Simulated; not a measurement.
# Sc on Ru(0001): change of the work function, part 3 of 4

How does one ordered layer of Sc (fcc site) change the work function of Ru(0001), and what dipole does each adsorbate carry?

Plane-wave DFT, RPBE, built-in PAW.

So far, work function, upper face (eV): step 2 (the clean slab) 4.86; step 3 (17 atoms, coverage 0.25 ML, cell 2x2) 2.08.

## 5. The slab at 0.25 ML, atoms frozen

This step: plane-wave DFT, RPBE, built-in PAW.

To see where the charge goes, the covered slab, the bare substrate and the adsorbate layer are each run at the same frozen positions and on the same grid.

input.yaml reads:

```yaml
crystal:
  lattice:
    - [5.4, 0.0, 0.0]
    - [2.7, 4.6765371804, 0.0]
    - [0.0, 0.0, 27.3405815913]
  atoms:
    - { symbol: Ru, position: [0.3333333333, 0.3333333333, 0.3291810004] }
    - { symbol: Ru, position: [0.0, 0.0, 0.4073944062] }
    - { symbol: Ru, position: [0.3342314212, 0.3342314212, 0.4874729458] }
    - { symbol: Ru, position: [-0.0051666293, -0.0051666293, 0.564798091] }
    - { symbol: Ru, position: [0.3333333333, 0.8333333333, 0.3291810004] }
    - { symbol: Ru, position: [0.0, 0.5, 0.4073944062] }
    - { symbol: Ru, position: [0.3342314212, 0.8315371575, 0.4874729458] }
    - { symbol: Ru, position: [-0.0051666293, 0.5103332586, 0.564798091] }
    - { symbol: Ru, position: [0.8333333333, 0.3333333333, 0.3291810004] }
    - { symbol: Ru, position: [0.5, 0.0, 0.4073944062] }
    - { symbol: Ru, position: [0.8315371575, 0.3342314212, 0.4874729458] }
    - { symbol: Ru, position: [0.5103332586, -0.0051666293, 0.564798091] }
    - { symbol: Ru, position: [0.8333333333, 0.8333333333, 0.3291810004] }
    - { symbol: Ru, position: [0.5, 0.5, 0.4073944062] }
    - { symbol: Ru, position: [0.8333333333, 0.8333333333, 0.4835011277] }
    - { symbol: Ru, position: [0.5, 0.5, 0.5667535168] }
    - { symbol: Sc, position: [0.1666666667, 0.1666666667, 0.6379105352] }
kpoints:
  mp_grid: { grid: [7, 7, 1] }
hamiltonian:
  xc: rpbe
scf:
  occupations: { method: fermi_dirac, width: 0.1 }
  convergence: { dr2_threshold: 1.0e-08 }
efield:
  axis: 3
  dipole_correction: true
  ramp_position: 0.97
  ramp_width: 0.06
output:
  write_potential: true
  write_density: true
  volumetric_format: npy
```

Run with:

```sh
dft run input.yaml --threads 4 --pin off --max-ram 6144MiB --backend cpu --events-out ev --progress --plain --runs-dir out
```

Numbers of over 12 decimals in the logs are rounded to 6 here.

Log:

```text
[...]
Crystal: 17 atoms, lattice volume = 690.440 Å³
Basis set: ecut = 420 eV, 13405 PW (Γ)
Bands: 161, of which v1, the nominal top of the filled ones, is band 134 counted from 1 (133 counted from 0)
Symmetry: 6 space group operations
[...]
k-points: 8 of 49 (time reversal used)
[...]
SCF iter   1: F=—  HF=-96309.541983 eV  |F-HF|=—  |Δ(HF+E_count)|=         —  Δρ=1.58e-2  dr2=2.97e1  ethr=1.77e-3  p=0.372 e·Å  D=9.76e-2 V/Å  ΔV_dip=-2.67 eV  dr2_dipole=1.01e1  V_vac-E_F(+/−)=2.16/4.83 eV  ⟨swp⟩=7.4  Hψ=5247  notcnv=0
[...]
SCF iter  11: F=-96309.223847 eV  HF=-96309.223847 eV  |F-HF|=7.42e-10  |Δ(HF+E_count)|=   1.48e-9  Δρ=3.51e-7  dr2=1.52e-9  ethr=3.75e-12  p=0.393 e·Å  D=1.03e-1 V/Å  ΔV_dip=-2.82 eV  dr2_dipole=1.78e-11  V_vac-E_F(+/−)=2.08/4.90 eV  ⟨swp⟩=3.2  Hψ=2747  notcnv=0
SCF 1 converged in 11 iterations: F = -96309.223847 eV  dr2 = 1.52e-9
[...]
WARN: The output density's exchange-correlation potential varies sharply where the density is thin. Do not read a vacuum level from v_tot or v_xc, or from such a field of the output density. On a cell that repeats whose density bears no net charge and no dipole along the vacuum's axis use v_es (v_loc + v_h of the components); under efield.dipole_correction with no amplitude use v_es + v_field, which holds any externa [...]
SCF converged after 11 iterations
Free energy (F): -96309.223847 eV
[...]
Internal energy: -96308.557782 eV  (E = F + TS)
E sigma→0 (E₀):  -96308.890814 eV
Entropy (-TS):   -0.666065 eV (-39.180 meV/atom)
Fermi energy:    5.578873 eV
Dipole field:    D = 0.103062 V/Å  (p = 0.393245 e·Å, saw-weighted, corrected)
Work function:   Φ+ = 2.0791 eV   Φ− = 4.8968 eV
[...]
--- Band table (eV; the first three rows and the last of 8) ---
  k-point 0: bands = [... 130 lower, 6.1356, 6.1860, 6.1860, 6.5148, 6.5660, 6.5660, 6.5967, 6.7084, ... 23 higher]
  k-point 1: bands = [... 130 lower, 5.7745, 6.1032, 6.1035, 6.1757, 6.2793, 6.3307, 6.4923, 6.5347, ... 23 higher]
  k-point 2: bands = [... 130 lower, 5.4215, 5.5451, 5.5611, 5.7029, 5.8213, 5.9701, 6.0164, 6.1477, ... 23 higher]
  k-point 7: bands = [... 130 lower, 5.0703, 5.0756, 5.2750, 5.3388, 5.3733, 5.6718, 5.7438, 5.9716, ... 23 higher]
```

The job ended after 74 s (4 threads of Arm Neoverse N1, shared host; peak memory 2.6 GiB).

This step gave:

```yaml
energy_at_zero_smearing: -96308.8908 eV
work_function_upper_face: 2.079 eV
work_function_lower_face: 4.897 eV
dipole_along_the_normal: 0.3932 e·Å
step_between_the_vacuum_levels: -2.818 eV
```

The work function of the upper face is 2.08 eV.

## 6. The substrate of the 0.25 ML cell alone

System of this step: Sc/Ru(0001), substrate alone, atoms held. The cell holds 16 atoms: 16 Ru. Its edges and angles: a = 5.400 Å, b = 5.400 Å, c = 27.341 Å, α = 90.0°, β = 90.0°, γ = 60.0°. Vacuum lies along c.

The second part, atoms unmoved.

Changes to input.yaml since step 5:

```diff
@@ -22,3 +22,2 @@
     - { symbol: Ru, position: [0.5, 0.5, 0.5667535168] }
-    - { symbol: Sc, position: [0.1666666667, 0.1666666667, 0.6379105352] }
 kpoints:
```

Log:

```text
[...]
Crystal: 16 atoms, lattice volume = 690.440 Å³
Basis set: ecut = 420 eV, 13405 PW (Γ)
Bands: 154, of which v1, the nominal top of the filled ones, is band 128 counted from 1 (127 counted from 0)
Symmetry: 6 space group operations
[...]
k-points: 8 of 49 (time reversal used)
[...]
SCF iter   1: F=—  HF=-94168.081981 eV  |F-HF|=—  |Δ(HF+E_count)|=         —  Δρ=6.91e-3  dr2=8.78e-1  ethr=1.77e-3  p=-0.003 e·Å  D=-7.06e-4 V/Å  ΔV_dip=0.02 eV  dr2_dipole=2.66e-2  V_vac-E_F(+/−)=4.71/4.69 eV  ⟨swp⟩=7.6  Hψ=5061  notcnv=0
[...]
SCF iter   9: F=-94168.087376 eV  HF=-94168.087376 eV  |F-HF|=1.14e-9  |Δ(HF+E_count)|=   9.90e-8  Δρ=9.85e-7  dr2=8.26e-9  ethr=3.91e-12  p=-0.002 e·Å  D=-5.05e-4 V/Å  ΔV_dip=0.01 eV  dr2_dipole=6.13e-10  V_vac-E_F(+/−)=4.93/4.91 eV  ⟨swp⟩=4.1  Hψ=4680  notcnv=0
SCF 1 converged in 9 iterations: F = -94168.087376 eV  dr2 = 8.26e-9
[...]
SCF converged after 9 iterations
Free energy (F): -94168.087376 eV
[...]
Internal energy: -94167.418539 eV  (E = F + TS)
E sigma→0 (E₀):  -94167.752957 eV
Entropy (-TS):   -0.668837 eV (-41.802 meV/atom)
Fermi energy:    4.105464 eV
Dipole field:    D = -0.000487 V/Å  (p = -0.001859 e·Å, saw-weighted, corrected)
Work function:   Φ+ = 4.9254 eV   Φ− = 4.9121 eV
[...]
--- Band table (eV; the first three rows and the last of 8) ---
  k-point 0: bands = [... 124 lower, 4.3186, 4.3186, 5.0411, 5.0411, 5.1109, 5.1627, 5.1627, 5.2511, ... 22 higher]
  k-point 1: bands = [... 124 lower, 4.2434, 4.2660, 4.5162, 4.8924, 4.9003, 4.9892, 5.0186, 5.0932, ... 22 higher]
  k-point 2: bands = [... 124 lower, 3.9706, 3.9813, 4.0294, 4.1572, 4.2031, 4.6195, 4.6500, 4.6906, ... 22 higher]
  k-point 7: bands = [... 124 lower, 3.4820, 3.6809, 3.7491, 3.7751, 3.8623, 4.0340, 4.0529, 4.3248, ... 22 higher]
```

Run time: 62 s. Hardware: 4 threads; peak memory 2.5 GiB.

Numbers from this step:

```yaml
energy_at_zero_smearing: -94167.7530 eV
work_function_upper_face: 4.925 eV
dipole_along_the_normal: -0.001859 e·Å
```

The work function of the upper face is 4.93 eV.

## 7. The adsorbate layer of the 0.25 ML cell alone

System of this step: Sc/Ru(0001), adsorbate layer alone, atoms held. The cell holds 1 atom: 1 Sc. Cell: a = 5.400 Å, b = 5.400 Å, c = 27.341 Å, α = 90.0°, β = 90.0°, γ = 60.0°. Vacuum lies along c.

The third part; a free layer of atoms may carry a moment, so spin is on.

input.yaml, the sections that differ from step 6:

```yaml
crystal:
  lattice:
    - [5.4, 0.0, 0.0]
    - [2.7, 4.6765371804, 0.0]
    - [0.0, 0.0, 27.3405815913]
  atoms:
    - { symbol: Sc, position: [0.1666666667, 0.1666666667, 0.6379105352], spin: 1.0 }
magnetization:
  spin_polarized: true
# kpoints, hamiltonian, scf, efield, output: as in step 6
```

Log:

```text
[...]
Crystal: 1 atoms, lattice volume = 690.440 Å³
Basis set: ecut = 420 eV, 13405 PW (Γ)
Bands: 10, of which v1, the nominal top of the filled ones, is band 6 counted from 1 (5 counted from 0)
Symmetry: 12 space group operations
k-points: 8 of 49
[...]
Starting moments: Σ|m| = 1 μB on 1 of 1 site
[...]
SCF iter   1: F=—  HF=-2136.543892 eV  |F-HF|=—  |Δ(HF+E_count)|=         —  Δρ=1.08e-3 (↑1.08e-3 ↓7.48e-4)  dr2=2.42e-2  dr2_m=1.78e-3  M=1.119 μB ∫|m|=1.119 μB  β_m=1.00  ethr=2.18e-4  p=0.000 e·Å  D=1.44e-8 V/Å  ΔV_dip=-0.00 eV  dr2_dipole=2.88e-15  V_vac-E_F(+/−)=3.46/3.46 eV  ⟨swp⟩=1.1  Hψ=2576  notcnv=0
[...]
automatic band count: the SCF goes on with 14 bands, as 10 were too few: the levels above may hold too much charge
[...]
spin=Collinear: LDOS preconditioning applied to the charge; magnetization (m = ρ↑ − ρ↓) channel mixes plain (no charge-response kernel on spin).
SCF iter   2: F=—  HF=-2136.559078 eV  |F-HF|=—  |Δ(HF+E_count)|=   1.52e-2  Δρ=7.99e-4 (↑7.99e-4 ↓6.10e-4)  dr2=1.56e-2  dr2_m=5.65e-4  M=1.160 μB ∫|m|=1.160 μB  β_m=0.61  ethr=2.18e-4  p=0.000 e·Å  D=6.64e-8 V/Å  ΔV_dip=-0.00 eV  dr2_dipole=3.06e-10  V_vac-E_F(+/−)=3.45/3.45 eV  ⟨swp⟩=2.2  Hψ=299  notcnv=0
density mixer auto → msr1: a metal under ldos (density of states about μ 3.21 of a free-electron gas's, 28 screened modes)
SCF iter   3: F=—  HF=-2136.710636 eV  |F-HF|=—  |Δ(HF+E_count)|=         —  Δρ=5.07e-3 (↑5.07e-3 ↓3.07e-4)  dr2=5.87e-2  dr2_m=4.04e-2  M=1.210 μB ∫|m|=1.211 μB  β_m=1.00  ethr=1.41e-4  p=0.000 e·Å  D=6.28e-6 V/Å  ΔV_dip=-0.00 eV  dr2_dipole=6.14e-9  V_vac-E_F(+/−)=3.38/3.38 eV  ⟨swp⟩=2.6  Hψ=439  notcnv=0  κ⁻¹=1.0e0(r=1)
[...]
SCF iter  13: F=-2136.685199 eV  HF=-2136.685199 eV  |F-HF|=2.78e-9  |Δ(HF+E_count)|=   3.09e-8  Δρ=5.95e-7 (↑5.95e-7 ↓2.11e-7)  dr2=1.21e-9  dr2_m=7.45e-10  M=1.314 μB ∫|m|=1.317 μB  ethr=1.77e-11  p=-0.000 e·Å  D=-6.38e-8 V/Å  ΔV_dip=0.00 eV  dr2_dipole=6.84e-14  V_vac-E_F(+/−)=3.33/3.33 eV  ⟨swp⟩=5.1  Hψ=979  notcnv=0
SCF 1 converged in 13 iterations: F = -2136.685199 eV  dr2 = 1.21e-9
[...]
Bands: 14, of which v1, the nominal top of the filled ones, is band 6 counted from 1 (5 counted from 0)
Symmetry: 4 space group operations
k-points: 16 of 49
[...]
Starting moments: Σ|m| = 1 μB on 1 of 1 site; this step starts from the density that it was given
[...]
SCF iter   1: F=—  HF=-2136.685199 eV  |F-HF|=—  |Δ(HF+E_count)|=         —  Δρ=5.95e-7 (↑5.95e-7 ↓2.11e-7)  dr2=1.21e-9  dr2_m=7.46e-10  M=1.314 μB ∫|m|=1.317 μB  ethr=1.10e-11  p=-0.000 e·Å  D=-6.38e-8 V/Å  ΔV_dip=0.00 eV  dr2_dipole=6.82e-14  V_vac-E_F(+/−)=3.33/3.33 eV  ⟨swp⟩=1.0  Hψ=2723  notcnv=0
efield: sawtooth ramp at fractional position 0.9700 (kept from the solve that this one continues, or follows in the run), width 0.0600; the density the first Hamiltonian is built on has a dipole p = -0.000 e·Å; the dipole correction subtracts the counter field D = -6.38e-8 V/Å, which shifts the + side's vacuum level by +0.00 eV against the − side's; the planar-averaged density in the ramp window peaks in size at 2.1e-7 e/Å³
[...]
SCF iter   2: F=—  HF=-2136.689008 eV  |F-HF|=—  |Δ(HF+E_count)|=   3.81e-3  Δρ=1.50e-4 (↑1.50e-4 ↓9.94e-5)  dr2=1.38e-4  dr2_m=5.82e-5  M=1.330 μB ∫|m|=1.334 μB  ethr=9.09e-6  p=0.000 e·Å  D=1.42e-6 V/Å  ΔV_dip=-0.00 eV  dr2_dipole=4.20e-11  V_vac-E_F(+/−)=3.32/3.32 eV  ⟨swp⟩=1.0  Hψ=2330  notcnv=0
[...]
SCF iter   7: F=-2136.690215 eV  HF=-2136.690215 eV  |F-HF|=6.63e-10  |Δ(HF+E_count)|=  2.27e-12  Δρ=3.37e-7 (↑3.37e-7 ↓1.49e-7)  dr2=1.45e-9  dr2_m=2.88e-10  M=1.357 μB ∫|m|=1.361 μB  ethr=1.31e-11  p=-0.000 e·Å  D=-8.50e-8 V/Å  ΔV_dip=0.00 eV  dr2_dipole=8.18e-16  V_vac-E_F(+/−)=3.33/3.33 eV  ⟨swp⟩=1.0  Hψ=1336  notcnv=0
SCF 2 converged in 7 iterations: F = -2136.690215 eV  dr2 = 1.45e-9
[...]
SCF iter   2: F=-2136.690215 eV  HF=-2136.690215 eV  |F-HF|=8.68e-10  |Δ(HF+E_count)|=  3.23e-10  Δρ=2.23e-7 (↑2.23e-7 ↓1.59e-7)  dr2=1.66e-9  dr2_m=4.45e-11  M=1.357 μB ∫|m|=1.361 μB  β_m=1.20  ethr=1.20e-11  p=-0.000 e·Å  D=-9.98e-8 V/Å  ΔV_dip=0.00 eV  dr2_dipole=2.59e-16  V_vac-E_F(+/−)=3.33/3.33 eV  ⟨swp⟩=2.8  Hψ=1026  notcnv=0  κ⁻¹=1.0e0(r=1)
density mixer auto → broyden: no gap read (density of states about μ 2.31 of a free-electron gas's, 28 screened modes)
[...]
SCF iter   5: F=-2136.690215 eV  HF=-2136.690215 eV  |F-HF|=4.77e-11  |Δ(HF+E_count)|=   2.37e-9  Δρ=1.15e-7 (↑1.15e-7 ↓4.76e-8)  dr2=6.08e-11  dr2_m=3.64e-11  M=1.357 μB ∫|m|=1.361 μB  ethr=1.20e-11  p=-0.000 e·Å  D=-7.16e-8 V/Å  ΔV_dip=0.00 eV  dr2_dipole=1.22e-15  V_vac-E_F(+/−)=3.33/3.33 eV  ⟨swp⟩=1.0  Hψ=1295  notcnv=0
SCF 3 converged in 5 iterations: F = -2136.690215 eV  dr2 = 6.08e-11
Symmetry: 2 space group operations
k-points: 16 of 49 (time reversal used)
[...]
SCF iter   4: F=—  HF=-2136.690214 eV  |F-HF|=—  |Δ(HF+E_count)|=   6.02e-4  Δρ=1.05e-5 (↑1.05e-5 ↓2.02e-6)  dr2=7.24e-7  dr2_m=1.60e-7  M=1.356 μB ∫|m|=1.361 μB  ethr=2.37e-6  p=0.000 e·Å  D=4.05e-6 V/Å  ΔV_dip=-0.00 eV  dr2_dipole=5.43e-10  V_vac-E_F(+/−)=3.33/3.33 eV  ⟨swp⟩=1.0  Hψ=1063  notcnv=0
an SCF along what the orbitals of the run's state read of its open shells (or to have them read: on a GPU, or by another smearing), with 10 of the crystal's symmetry operations given up (16 k-points in place of 8), reached no lower state that the run goes on to. This is no proof of a minimum
[...]
SCF converged after 5 iterations
an eigenvalue changed by more than its tolerance at an iteration that met the thresholds in force, so the SCF went on 2 times, its first undamped step at iteration 3: the last check found none over its tolerance
Magnetization: 1.3566 μB (6.1783 up, 4.8217 down)
Absolute magnetization: 1.3604 μB (∫|ρ↑−ρ↓|, with the PAW one-centre terms)
[...]
Per-site moments (μB) at R_I (Å): [(1.304713, 2.227500)]
Free energy (F): -2136.690215 eV
[...]
Internal energy: -2136.558665 eV  (E = F + TS)
E sigma→0 (E₀):  -2136.624440 eV
Entropy (-TS):   -0.131550 eV (-131.550 meV/atom)
Fermi energy:    -2.749613 eV
Dipole field:    D = -0.000000 V/Å  (p = -0.000000 e·Å, saw-weighted, corrected)
Work function:   Φ+ = 3.3266 eV   Φ− = 3.3266 eV
[...]
--- Band table (eV; the first three rows and the last of 32) ---
  k-point 0 ↑: bands = [... 2 lower, -32.7540, -32.6547, -4.4547, -2.9735, -2.7431, -2.3053, -2.0327, -2.0061, ... 4 higher]
  k-point 1 ↑: bands = [... 2 lower, -32.7541, -32.6547, -4.3156, -2.9612, -2.7663, -2.2662, -2.0880, -2.0401, ... 4 higher]
  k-point 2 ↑: bands = [... 2 lower, -32.7543, -32.6547, -3.9244, -2.9329, -2.7956, -2.1805, -2.1704, -2.0566, ... 4 higher]
  k-point 15 ↓: bands = [... 2 lower, -31.9446, -31.6651, -2.5896, -2.1224, -1.8293, -1.7517, -1.7208, -1.1393, ... 4 higher]
```

Elapsed: 1.8 min, on 4 threads; peak memory 1.2 GiB; 7 min of CPU time.

Numbers from this step:

- energy at zero smearing: -2136.6244 eV
- total moment: 1.357 μB
- site moments: 1.305 μB
- work function, upper face: 3.327 eV
- dipole along the normal: -1.76e-7 e·Å

Site moment by atom:

| atom | site moment (μB) |
| --- | --- |
| Sc1 | 1.30 |

The free layer carries a moment of 1.4 μB a cell.

## 8. Where the charge went at 0.25 ML

This step: plane-wave DFT, RPBE, built-in PAW; density difference on adsorption.

The densities of the parts are taken from that of the whole and averaged over planes; the first moment of what is left gives the step in the potential.

This step gave:

| Property | Result |
| --- | --- |
| largest charge moved | 0.01359 e/Å² |
| potential step from the moved charge | -2.831 eV |

The electron density difference oscillates, so the rows of the table below give means over windows of 1 Å about each position, cut where the curve ends. Its maxima inside the range that stand out by 2 % of the span (Å: e/Å³): 9.0: 5.5e-4, 11.1: 3.7e-4, 12.8: 0.00293, 13.7: 0.00342, 14.8: 8.1e-5, 15.5: -4.5e-4, 16.5: 0.0281, 17.8: 0.00398. Its minima: 10.7: -5.7e-4, 11.5: -7.1e-4, 13.2: -0.00365, 14.4: -0.00313, 15.2: -0.00753, 15.8: -0.0151, 17.5: -0.0132, 18.5: -0.00868.

Planar mean, whole system less its parts. Table of electron density difference by z; means over each step:

| z (Å) | electron density difference (e/Å³) |
| --- | --- |
| 4 | -6.0e-7 |
| 5 | -4.8e-6 |
| 6 | -2.7e-5 |
| 7 | -6.8e-5 |
| 8 | 1.4e-4 |
| 9 | -4.5e-5 |
| 10 | 1.2e-4 |
| 11 | -2.4e-4 |
| 12 | -3.2e-4 |
| 13 | 2.8e-4 |
| 14 | -5.0e-4 |
| 15 | -0.00294 |
| 16 | 0.00366 |
| 17 | 0.0107 |
| 18 | -0.00346 |
| 19 | -0.00604 |
| 20 | -0.00116 |
| 21 | -9.4e-5 |
| 22 | 7.1e-6 |
| 23 | 4.9e-6 |
| 24 | 1.4e-6 |

Planar mean, whole system less its parts. The electrons moved below z by z:

| z (Å) | electrons moved below z (e/Å²) |
| --- | --- |
| 4 | -2.4e-7 |
| 5 | -2.2e-6 |
| 6 | -1.5e-5 |
| 7 | -7.2e-5 |
| 8 | -2.4e-5 |
| 9 | 4.2e-5 |
| 10 | 9.0e-5 |
| 11 | -6.0e-5 |
| 12 | -3.4e-4 |
| 13 | 5.6e-4 |
| 14 | 5.5e-4 |
| 15 | -0.00163 |
| 16 | -0.00808 |
| 17 | 0.0126 |
| 18 | 0.01000 |
| 19 | 0.00299 |
| 20 | 3.0e-4 |
| 21 | -4.0e-6 |
| 22 | -1.1e-5 |
| 23 | -3.2e-6 |
| 24 | -7.4e-7 |

(Continued in part 4 of 4.)

[Logs are printed without paths, hosts, clocks, repeated set-up lines and the standing remarks that a program may print on its own settings, such as how far it seeks lower states.]

[Hosts, paths, dates, database ids (printed as entryN), source tags and the programs' standing remarks are cut or masked in the printed files.]

[Maps of the electrostatic potential energy from the program leave out the sawtooth potential of an applied field or a dipole correction, so their vacuum need not be flat; planar profiles and work functions include it.]
